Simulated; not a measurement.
# Cl on Sr(100): change of the work function, part 2 of 3

Wanted: Δφ(θ) for Cl/Sr(100), starting from the hollow site.

Plane-wave DFT, PBE, built-in PAW (the session's first sound run).

So far, work function, upper face (eV): step 2 (the clean slab) 2.55; step 3 (37 atoms, coverage 0.111 ML, cell 3x3) 2.58.

## Step 4: The covered slab, k-mesh 4×4×1, coverage 0.25 ML

System of this step: Cl/Sr(100). The cell holds 17 atoms: 16 Sr and 1 Cl. Its edges and angles: a = 8.598 Å, b = 8.598 Å, c = 27.681 Å, α = 90.0°, β = 90.0°, γ = 90.0°. Vacuum lies along c.

Another coverage, to see how the dipoles act on each other as their distance changes.

File input.yaml:

```yaml
crystal:
  lattice:
    - [8.5984184592, 0.0, 0.0]
    - [0.0, 8.5984184592, 0.0]
    - [0.0, 0.0, 27.6810589772]
  atoms:
    - { symbol: Sr, position: [0.25, 0.25, 0.3251320698] }
    - { symbol: Sr, position: [0.0, 0.0, 0.4349544579] }
    - { symbol: Sr, position: [0.25, 0.25, 0.5434737739] }
    - { symbol: Sr, position: [0.0, 0.0, 0.6497496673] }
    - { symbol: Sr, position: [0.25, 0.75, 0.3251320698] }
    - { symbol: Sr, position: [0.0, 0.5, 0.4349544579] }
    - { symbol: Sr, position: [0.25, 0.75, 0.5434737739] }
    - { symbol: Sr, position: [0.0, 0.5, 0.6497496673] }
    - { symbol: Sr, position: [0.75, 0.25, 0.3251320698] }
    - { symbol: Sr, position: [0.5, 0.0, 0.4349544579] }
    - { symbol: Sr, position: [0.75, 0.25, 0.5434737739] }
    - { symbol: Sr, position: [0.5, 0.0, 0.6497496673] }
    - { symbol: Sr, position: [0.75, 0.75, 0.3251320698] }
    - { symbol: Sr, position: [0.5, 0.5, 0.4349544579] }
    - { symbol: Sr, position: [0.75, 0.75, 0.5434737739] }
    - { symbol: Sr, position: [0.5, 0.5, 0.6497496673] }
    - { symbol: Cl, position: [0.25, 0.25, 0.6748679302] }
kpoints:
  mp_grid: { grid: [4, 4, 1] }
hamiltonian:
  xc: pbe
scf:
  occupations: { method: fermi_dirac, width: 0.1 }
  convergence: { dr2_threshold: 1.0e-08 }
efield:
  axis: 3
  dipole_correction: true
  ramp_position: 0.97
  ramp_width: 0.06
relax:
  f_tol: 0.02
  max_steps: 60
  constraints: [{ sites: [0, 1, 4, 5, 8, 9, 12, 13] }]
output:
  bader: true
  dos: { projected: true, e_range: [-8, 4] }
  write_potential: true
  write_density: true
  volumetric_format: npy
  elf: true
```

On the command line:

```sh
dft run input.yaml --threads 4 --pin off --max-ram 12288MiB --backend cpu --events-out ev --progress --plain --runs-dir out
```

The job ended after 2.8 min (4 threads of Arm Neoverse V2, shared host; peak memory 4.1 GiB).

The steps of the relaxation:

```
step  energy less that of the first step (eV)  largest force component (eV/Å)
   1                                   0.0000                          0.2268
   2                                  -0.0119                          0.2059
   3                                  -0.0486                          0.1104
   4                                  -0.0627                          0.0184
   5                                  -0.0643                          0.0075
   6                                  -0.0646                          0.0033
```

The run keeps the 8 symmetry operations that it works with, so distortions that break them were not tested.

The atoms that moved most (Å):

```
atom      dx      dy      dz  length
Cl17   0.000   0.000   0.499   0.499
 Sr3   0.000   0.000  -0.111   0.111
 Sr4   0.040   0.040   0.030   0.065
 Sr8   0.040  -0.040   0.030   0.065
Sr12  -0.040   0.040   0.030   0.065
Sr16  -0.040  -0.040   0.030   0.065
Sr15   0.000   0.000   0.023   0.023
 Sr7   0.000   0.000   0.013   0.013
```

Final coordinates:

```xyz
17
Lattice="8.5984 0.0000 0.0000 0.0000 8.5984 0.0000 0.0000 0.0000 27.6811" Properties=species:S:1:pos:R:3
Sr    2.1496    2.1496    9.0000
Sr    0.0000    0.0000   12.0400
Sr    2.1496    2.1496   14.9329
Sr    0.0404    0.0404   18.0157
Sr    2.1496    6.4488    9.0000
Sr    0.0000    4.2992   12.0400
Sr    2.1496    6.4488   15.0574
Sr    0.0404    4.2588   18.0157
Sr    6.4488    2.1496    9.0000
Sr    4.2992    0.0000   12.0400
Sr    6.4488    2.1496   15.0574
Sr    4.2588    0.0404   18.0157
Sr    6.4488    6.4488    9.0000
Sr    4.2992    4.2992   12.0400
Sr    6.4488    6.4488   15.0673
Sr    4.2588    4.2588   18.0157
Cl    2.1496    2.1496   19.1802
```

Numbers from this step:

| Quantity | Value |
| --- | --- |
| energy at zero smearing | -57787.4467 eV |
| work function, upper face | 2.610 eV |
| work function, lower face | 2.553 eV |
| dipole along the normal | -0.02332 e·Å |
| step between the vacuum levels | 0.05707 eV |

The density of states has structure finer than the step of the table below, so its rows give means over 0.2 eV, whole bins alone (the curve runs from -8 to 0.54 eV). Peaks (eV: height): -5.53: 235.

Density of states against energy, zero at the Fermi level; means over each step:

```
energy (eV)  density of states (states/eV a cell)
       -5.8                                     0
       -5.6                                  35.3
       -5.4                                     0
       -5.2                                     0
       -5.0                                     0
       -4.8                                     0
       -4.6                                     0
       -4.4                                     0
       -4.2                                     0
       -4.0                                     0
       -3.8                                     0
       -3.6                                     0
       -3.4                                 0.123
       -3.2                                  2.39
       -3.0                                  2.42
       -2.8                                  2.93
       -2.6                                  8.56
       -2.4                                  3.17
       -2.2                                  1.62
       -2.0                                  13.5
       -1.8                                  3.47
       -1.6                                  6.73
       -1.4                                  10.7
       -1.2                                  11.4
       -1.0                                  11.6
       -0.8                                  20.4
       -0.6                                  8.90
       -0.4                                  21.6
       -0.2                                  13.7
        0.0                                  12.3
        0.2                                  23.3
        0.4                                  30.5
```

Projected DOS per atom over height of the atomic layer and energy from the Fermi level. Layers: Sr4 Sr4 Sr4 Sr4 Cl from below.

Ten even steps from '_' (0.0 states/eV) to '@' (9.6 states/eV), each cell a mean:
```
__________
__________
__________
__________
__________
__________
__________
__________
__________
__________
__________
__________
__________
__________
________++
________@@
__________
__________
__________
__________
__________
__________
```
Columns: height of the atomic layer (Å) from 9 to 19.2 (not evenly spaced); rows upwards: energy from the Fermi level (eV) from -7.96 to 0.545.

Electrostatic potential energy in the ca plane at fractional y = 0.250, with atoms of Sr and Cl within 0.2 Å of it. With pseudopotentials it is smooth inside the atoms' cores, unlike the true potential.

Ten even steps from '0' (-44 eV) to '9' (4 eV), each cell a mean:
```
99999999999999999999999999999999999999999999
99999999999888999999999999999999999999999999
99999999998777889999999999999999999999999999
99999999987312589999999999999999999999999999
99999999974000168999999999999999999999999999
99999999872000068999999999999999999999999999
99999999974000168999999999999999999999999999
99999999987322689999999999999999999999999999
99999999998777889999999999999999999999999999
99999999999988999999999999999999999999999999
99999999999999999999999999999999999999999999
99999999999999999999999999999999999999999999
99999999999999999999999999999999999999999999
99999999998888899999999999999999999999999999
99999999987556789999998778999999999999999999
99999999874001579999985114899999999999999999
99999999861000278999971001699999999999999999
99999999861000278999981001799999999999999999
99999999874001589999985214899999999999999999
99999999987556789999998778999999999999999999
99999999998888899999999999999999999999999999
99999999999999999999999999999999999999999999
99999999999999999999999999999999999999999999
```
Columns run along c (16.0 Å, from fractional 0.38 to 0.96 of the cell; values clipped at the 3rd and 97th percentile), rows up along a (8.6 Å). Atoms in or near the plane, at fractional coordinates: Sr at (0.54, 0.25), Sr at (0.54, 0.75), Cl at (0.69, 0.25).

Valence density in the ca plane at fractional y = 0.250, with atoms of Sr and Cl within 0.2 Å of it. It is the smooth field of the valence electrons, not physical close to the nuclei.

Ten steps, logarithmic in the rise over the least value, from '0' (0.0 e/Å³) to '9' (2.6 e/Å³), each cell a mean:
```
22222222222222222222211110000000000000000000
22222222222222222222211110000000000000000000
22222222223555432222211110000000000000000000
22221122236888742222111110000000000000000000
22211122247999863221111110000000000000000000
22211122258999963221111110000000000000000000
22211122247999863221111110000000000000000000
22221122235888642222111110000000000000000000
22222222223455422222211110000000000000000000
22222222222222222222211110000000000000000000
22222222222222222222211110000000000000000000
22222222222222222222211111000000000000000000
22222222222222222221122222100000000000000000
22222222223343222211234443210000000000000000
22222222235776432112346776421000000000000000
22222222357999742112368888641000000000000000
22222222369999852112468878742000000000000000
22222222369999852112468878742000000000000000
22222222257999742112368888631000000000000000
22222222235776432112346776421000000000000000
22222222223343222211233443210000000000000000
22222222222222222221122221100000000000000000
22222222222222222222211111000000000000000000
```
Columns run along c (16.0 Å, from fractional 0.38 to 0.96 of the cell), rows up along a (8.6 Å). Atoms in or near the plane, at fractional coordinates: Sr at (0.54, 0.25), Sr at (0.54, 0.75), Cl at (0.69, 0.25).

ELF in the ca plane at fractional y = 0.250, with atoms of Sr and Cl within 0.2 Å of it. It is the smooth field of the valence electrons, not physical close to the nuclei.

Ten even steps from '0' (0.00) to '9' (0.87), each cell a mean:
```
55433445543212356765322110000000000000000000
55544455421000124666554432100000000000000000
35655665211454211467766654311000000000000000
25666664115999730256777765421000000000000000
14666663139967961146777765431100000000000000
14666652149714971146677765432100000000000000
14666663139967961146777765431100000000000000
25666664115999720256777765421000000000000000
35655565211354211467766654211000000000000000
55544455421000124666554332100000000000000000
55433445543222356765322110000000000000000000
55433345543223467753210000000000000000000000
55444455431111246642111222110000000000000000
45555555211121113421125676531000000000000000
25666663114787311211268999863100000000000000
14667652149999830111589999985200000000000000
14677752169527950002699659986310000000000000
14677752169637950002699669986310000000000000
14667652148989830111589999975200000000000000
35666663114786311211268999863100000000000000
45555555211121113421125676531000000000000000
55444455431111246642111222100000000000000000
55433345554333567753210000000000000000000000
```
Columns run along c (16.0 Å, from fractional 0.38 to 0.96 of the cell), rows up along a (8.6 Å). Atoms in or near the plane, at fractional coordinates: Sr at (0.54, 0.25), Sr at (0.54, 0.75), Cl at (0.69, 0.25).

The relaxation took 6 steps and lowered the energy by 0.065 eV; the largest force on the free atoms ends at 0.0033 eV/Å.

By hand: a sheet of dipoles makes a step −p/(ε₀A) in the electron's potential. With e/ε₀ = 180.95 V·Å, p = -0.02332 e·Å and A = 73.93 Å², that is −180.95 × (-0.02332) / 73.93 = +0.057 eV, and the two vacuum levels of the run differ by +0.057 eV.

The covered face has 2.61 eV, +0.06 eV against the clean one; the bare back face has moved by -0.01 eV, a measure of how thin the slab is.

## Step 5: Adsorbate added, k-mesh 4×4×1, coverage 0.5 ML

System of this step: Cl/Sr(100). The cell holds 18 atoms: 16 Sr and 2 Cl. Its edges and angles: a = 8.598 Å, b = 8.598 Å, c = 27.681 Å, α = 90.0°, β = 90.0°, γ = 90.0°. Vacuum lies along c.

Edit input.yaml of step 4 so:

```diff
@@ -23,2 +23,3 @@
     - { symbol: Cl, position: [0.25, 0.25, 0.6748679302] }
+    - { symbol: Cl, position: [0.75, 0.75, 0.6748679302] }
 kpoints:
@@ -45,2 +46 @@
   volumetric_format: npy
-  elf: true
```

Run time: 2.4 min. Hardware: 4 threads; peak memory 4.3 GiB; 9.4 min of CPU time.

The steps of the relaxation:

```
step  energy less that of the first step (eV)  largest force component (eV/Å)
   1                                   0.0000                          0.1895
   2                                  -0.0256                          0.1606
   3                                  -0.0702                          0.1293
   4                                  -0.0916                          0.0183
```

Forces are held to the 16 operations that the run works with; a distortion that breaks them can't arise in this run.

The atoms that moved most (Å):

```
atom     dx     dy      dz  length
Cl18  0.000  0.000   0.422   0.422
Cl17  0.000  0.000   0.422   0.422
 Sr3  0.000  0.000  -0.088   0.088
Sr15  0.000  0.000  -0.088   0.088
 Sr4  0.000  0.000   0.083   0.083
Sr16  0.000  0.000   0.083   0.083
 Sr8  0.000  0.000   0.083   0.083
Sr12  0.000  0.000   0.083   0.083
```

Final coordinates:

```xyz
18
Lattice="8.5984 0.0000 0.0000 0.0000 8.5984 0.0000 0.0000 0.0000 27.6811" Properties=species:S:1:pos:R:3
Sr    2.1496    2.1496    9.0000
Sr    0.0000    0.0000   12.0400
Sr    2.1496    2.1496   14.9561
Sr    0.0000    0.0000   18.0686
Sr    2.1496    6.4488    9.0000
Sr    0.0000    4.2992   12.0400
Sr    2.1496    6.4488   15.0832
Sr    0.0000    4.2992   18.0686
Sr    6.4488    2.1496    9.0000
Sr    4.2992    0.0000   12.0400
Sr    6.4488    2.1496   15.0832
Sr    4.2992    0.0000   18.0686
Sr    6.4488    6.4488    9.0000
Sr    4.2992    4.2992   12.0400
Sr    6.4488    6.4488   14.9561
Sr    4.2992    4.2992   18.0686
Cl    2.1496    2.1496   19.1034
Cl    6.4488    6.4488   19.1034
```

The density of states has structure finer than the step of the table below, so its rows give means over 0.2 eV, whole bins alone (the curve runs from -8 to 0.69 eV). Peaks (eV: height): -5.65: 63.2, -5.44: 45.4, -5.14: 39.7, -0.09: 30.3, 0.12: 33.9, 0.18: 48.3, 0.63: 87.1.

Density of states against energy, zero at the Fermi level; means over each step:

energy (eV), density of states (states/eV a cell) and a bar:
```
     -5.8        0.0 
     -5.6       26.0 #########################
     -5.4       15.2 ###############
     -5.2       18.5 ##################
     -5.0        1.9 ##
     -4.8        0.0 
     -4.6        0.0 
     -4.4        0.0 
     -4.2        0.0 
     -4.0        0.0 
     -3.8        0.0 
     -3.6        0.0 
     -3.4        0.0 
     -3.2        2.0 ##
     -3.0        2.4 ##
     -2.8        2.7 ###
     -2.6        5.8 ######
     -2.4        6.3 ######
     -2.2        0.8 #
     -2.0       11.1 ###########
     -1.8        5.7 ######
     -1.6        3.9 ####
     -1.4       13.2 #############
     -1.2       11.8 ############
     -1.0        9.5 #########
     -0.8       18.2 ##################
     -0.6        9.8 ##########
     -0.4       17.6 #################
     -0.2       18.4 ##################
      0.0       13.9 ##############
      0.2       27.9 ###########################
      0.4       30.8 ##############################
```

The relaxation took 4 steps and lowered the energy by 0.092 eV; the largest force on the free atoms ends at 0.018 eV/Å.

The covered face has 2.57 eV, +0.01 eV against the clean one; the bare back face has moved by -0.02 eV, a measure of how thin the slab is.

## Step 6: The covered slab, k-mesh 7×7×1, coverage 1 ML

System of this step: Cl/Sr(100). The cell holds 5 atoms: 4 Sr and 1 Cl. Its edges and angles: a = 4.299 Å, b = 4.299 Å, c = 27.681 Å, α = 90.0°, β = 90.0°, γ = 90.0°. Vacuum lies along c.

input.yaml, the sections that differ from step 5:

```yaml
crystal:
  lattice:
    - [4.2992092296, 0.0, 0.0]
    - [0.0, 4.2992092296, 0.0]
    - [0.0, 0.0, 27.6810589772]
  atoms:
    - { symbol: Sr, position: [0.5, 0.5, 0.3251320698] }
    - { symbol: Sr, position: [0.0, 0.0, 0.4349544579] }
    - { symbol: Sr, position: [0.5, 0.5, 0.5434737739] }
    - { symbol: Sr, position: [0.0, 0.0, 0.6497496673] }
    - { symbol: Cl, position: [0.5, 0.5, 0.6748679302] }
kpoints:
  mp_grid: { grid: [7, 7, 1] }
relax:
  f_tol: 0.02
  max_steps: 60
  constraints: [{ sites: [0, 1] }]
output:
  bader: true
  write_potential: true
  write_density: true
  volumetric_format: npy
# hamiltonian, scf, efield: as in step 5
```

Elapsed: 23 s, on 4 threads; peak memory 0.73 GiB.

Step by step:

```
step  energy less that of the first step (eV)  largest force component (eV/Å)
   1                                   0.0000                          0.2492
   2                                  -0.0238                          0.1870
   3                                  -0.0504                          0.0784
   4                                  -0.0587                          0.0531
   5                                  -0.0608                          0.0147
   6                                  -0.0609                          0.0012
```

The run keeps the 8 symmetry operations that it works with, so distortions that break them were not tested.

The atoms that moved most (Å):

```
atom     dx     dy     dz  length
 Cl5  0.000  0.000  0.566   0.566
 Sr4  0.000  0.000  0.241   0.241
 Sr3  0.000  0.000  0.018   0.018
```

The relaxed structure:

```cif
data_structure
_symmetry_space_group_name_H-M 'P 1'
_symmetry_Int_Tables_number 1
_cell_length_a 4.2992
_cell_length_b 4.2992
_cell_length_c 27.6811
_cell_angle_alpha 90.000
_cell_angle_beta 90.000
_cell_angle_gamma 90.000
_cell_volume 511.63
loop_
_atom_site_label
_atom_site_type_symbol
_atom_site_fract_x
_atom_site_fract_y
_atom_site_fract_z
_atom_site_occupancy
Sr1 Sr 0.50000 0.50000 0.32513 1
Sr2 Sr 0.00000 0.00000 0.43495 1
Sr3 Sr 0.50000 0.50000 0.54413 1
Sr4 Sr 0.00000 0.00000 0.65847 1
Cl5 Cl 0.50000 0.50000 0.69533 1
```

The relaxation took 6 steps and lowered the energy by 0.061 eV; the largest force on the free atoms ends at 0.0012 eV/Å.

The covered face has 2.65 eV, +0.10 eV against the clean one; the bare back face has moved by -0.05 eV, a measure of how thin the slab is.

## Step 7: Work function against coverage

This step: plane-wave DFT, PBE, built-in PAW; work function against coverage.

The runs are now put side by side.

This step gave:

```yaml
work_function_of_the_clean_face: 2.553 eV
largest_change_of_the_work_function: 0.1004 eV
```

Work function of the covered face against coverage:

```
coverage (adsorbates/nm²)  work function of the covered face (eV)
                     0.00                                    2.55
                     0.60                                    2.58
                     1.35                                    2.61
                     2.71                                    2.57
                     5.41                                    2.65
```

The dipole per adsorbate comes from the change of the cell's dipole. Coverage, by row:

```
coverage (1/nm²)  coverage (ML)  work function (eV)  change (eV)  dipole per adsorbate, positive end outwards (debye)  mean height of the added atoms over the highest substrate atom (Å)
          0.6011         0.1111               2.578      0.02473                                               -0.141                                                               1.196
           1.353           0.25                2.61      0.05681                                               -0.138                                                               1.164
           2.705            0.5               2.567      0.01323                                                -0.03                                                               1.035
            5.41              1               2.654       0.1004                                               -0.073                                                                1.02
```

[end of part 2 of 3]

[Logs are printed without paths, hosts, clocks, repeated set-up lines and the standing remarks that a program may print on its own settings, such as how far it seeks lower states.]

[Hosts, paths, dates, database ids (printed as entryN), source tags and the programs' standing remarks are cut or masked in the printed files.]

[Maps of the electrostatic potential energy from the program leave out the sawtooth potential of an applied field or a dipole correction, so their vacuum need not be flat; planar profiles and work functions include it.]

[The density of states shown here was stored with 400 of the rows of the run's finer table, so its peaks can read low, often by over a quarter, or be missed, and its means over a window can be off by a tenth or more.]
